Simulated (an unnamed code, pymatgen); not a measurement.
**Powder patterns of LiZnF3 with pymatgen**

Aim: the powder lines of LiZnF3, from the structure by a short script. A made-up structure: cell and coordinates come from a r2SCAN relaxation of a made-up starting structure.

Library: pymatgen 2026.9.24; kinematic powder X-ray diffraction, neutral independent atoms without anomalous dispersion, Lorentz-polarisation factor of an unpolarised beam without monochromator. For the neutron runs: kinematic powder neutron diffraction, constant wavelength, bound coherent scattering lengths of natural elements, Lorentz factor 1/(sin² θ cos θ), nuclear scattering alone.

## Run 1: Cu Kα (mean) X-rays, λ = 1.54184 Å

Contents of sample.cif:

```cif
data_sample
_cell_length_a 3.96404
_cell_length_b 3.96404
_cell_length_c 3.96404
_cell_angle_alpha 90.0000
_cell_angle_beta 90.0000
_cell_angle_gamma 90.0000
_space_group_name_H-M_alt 'Pm-3m'
_space_group_IT_number 221
loop_
_space_group_symop_operation_xyz
  'x,y,z'
  '-x,-y,-z'
  '-y,x,z'
  'y,-x,-z'
  '-x,-y,z'
  'x,y,-z'
  'y,-x,z'
  '-y,x,-z'
  'x,-y,-z'
  '-x,y,z'
  '-y,-x,-z'
  'y,x,z'
  '-x,y,-z'
  'x,-y,z'
  'y,x,-z'
  '-y,-x,z'
  'z,x,y'
  '-z,-x,-y'
  'z,-y,x'
  '-z,y,-x'
  'z,-x,-y'
  '-z,x,y'
  'z,y,-x'
  '-z,-y,x'
  '-z,x,-y'
  'z,-x,y'
  '-z,-y,-x'
  'z,y,x'
  '-z,-x,y'
  'z,x,-y'
  '-z,y,x'
  'z,-y,-x'
  'y,z,x'
  '-y,-z,-x'
  'x,z,-y'
  '-x,-z,y'
  '-y,z,-x'
  'y,-z,x'
  '-x,z,y'
  'x,-z,-y'
  '-y,-z,x'
  'y,z,-x'
  '-x,-z,-y'
  'x,z,y'
  'y,-z,-x'
  '-y,z,x'
  'x,-z,y'
  '-x,z,-y'
loop_
_atom_site_label
_atom_site_type_symbol
_atom_site_fract_x
_atom_site_fract_y
_atom_site_fract_z
_atom_site_occupancy
  Zn1 Zn 0.000000 0.000000 0.000000 1
  F1 F 0.500000 0.000000 0.000000 1
  Li1 Li 0.500000 0.500000 0.500000 1
```

File run.py:

```python
from pymatgen.analysis.diffraction.xrd import XRDCalculator
from pymatgen.core import Structure

s = Structure.from_file("sample.cif")
print(s.composition.formula, "|", len(s), "sites | density %.3f g/cm^3" % s.density)
calc = XRDCalculator(wavelength="CuKa")
pat = calc.get_pattern(s, two_theta_range=(0, 80))
rows = sorted(zip(pat.y, pat.x, pat.d_hkls, pat.hkls), key=lambda r: -r[0])[:25]
print("the strongest lines\n     I   2theta       d  hkl")
for i, tt, d, hkls in rows:
    print("%6.1f %8.3f %7.4f  " % (i, tt, d) + " ".join("(" + " ".join(map(str, h["hkl"])) + ")x%d" % h["multiplicity"] for h in hkls))
```

```console
$ python run.py
```

```text
Li1 Zn1 F3 | 5 sites | density 3.448 g/cm^3
the strongest lines
     I   2theta       d  hkl
 100.0   22.429  3.9640  (1 0 0)x6
  37.9   51.554  1.7728  (2 1 0)x24
  34.4   31.928  2.8030  (1 1 0)x12
  33.8   45.779  1.9820  (2 0 0)x6
  18.4   66.743  1.4015  (2 2 0)x12
  15.9   71.385  1.3213  (2 2 1)x24 (3 0 0)x6
  13.9   56.898  1.6183  (2 1 1)x24
   5.9   75.903  1.2535  (3 1 0)x24
   0.3   39.370  2.2886  (1 1 1)x8
```

Run time: 2.7 s on 4 threads of AMD EPYC 7R13 Processor (Zen 3) (shared host), peak memory 0.16 GiB.

9 lines are printed; the strongest is 100 at 22.43° (d = 3.964 Å).

## Run 2: neutrons of λ = 1.622 Å

Contents of run.py:

```python
from pymatgen.analysis.diffraction.neutron import NDCalculator
from pymatgen.core import Structure

s = Structure.from_file("sample.cif")
print(s.composition.formula, "|", len(s), "sites | density %.3f g/cm^3" % s.density)
calc = NDCalculator(wavelength=1.622)
pat = calc.get_pattern(s, two_theta_range=(10, 120))
print("2theta      d       I   hkl x multiplicity")
for tt, d, i, hkls in zip(pat.x, pat.d_hkls, pat.y, pat.hkls):
    if i >= 0.5:
        print("%7.3f %7.4f %7.2f  " % (tt, d, i) + " ".join("(" + " ".join(map(str, h["hkl"])) + ")x%d" % h["multiplicity"] for h in hkls))
```

```console
$ python run.py
```

```text
Li1 Zn1 F3 | 5 sites | density 3.448 g/cm^3
2theta      d       I   hkl x multiplicity
 23.611  3.9640  100.00  (1 0 0)x6
 33.636  2.8030    2.05  (1 1 0)x12
 41.508  2.2886   23.38  (1 1 1)x8
 48.306  1.9820   65.88  (2 0 0)x6
 54.449  1.7728   88.06  (2 1 0)x24
 60.151  1.6183    1.51  (2 1 1)x24
 70.714  1.4015   73.71  (2 2 0)x12
 75.725  1.3213   68.88  (2 2 1)x24 (3 0 0)x6
 80.627  1.2535    1.03  (3 1 0)x24
 85.460  1.1952   24.35  (3 1 1)x24
 90.261  1.1443   37.87  (2 2 2)x8
 95.064  1.0994   44.61  (3 2 0)x24
 99.904  1.0594    1.74  (3 2 1)x48
109.841  0.9910   26.15  (4 0 0)x6
115.032  0.9614   85.77  (4 1 0)x24 (3 2 2)x24
```

Run time: 1.2 s on 4 threads of AMD EPYC 7R13 Processor (Zen 3), with other jobs on the host, peak memory 0.16 GiB.

15 lines are printed; the strongest is 100 at 23.61° (d = 3.964 Å).

**Reading.** The cell of run 1 is cubic, Pm-3m. In the true structure no condition holds for general hkl: the lattice is primitive. The space group sets no further condition on zones or rows. Absences alone leave P23, Pm-3, P432, P-43m and Pm-3m; intensities must choose among them.

[Logs are printed without paths, hosts, clocks, repeated set-up lines and the standing remarks that a program may print on its own settings, such as how far it seeks lower states.]

[A formula made up here can match a known compound.]
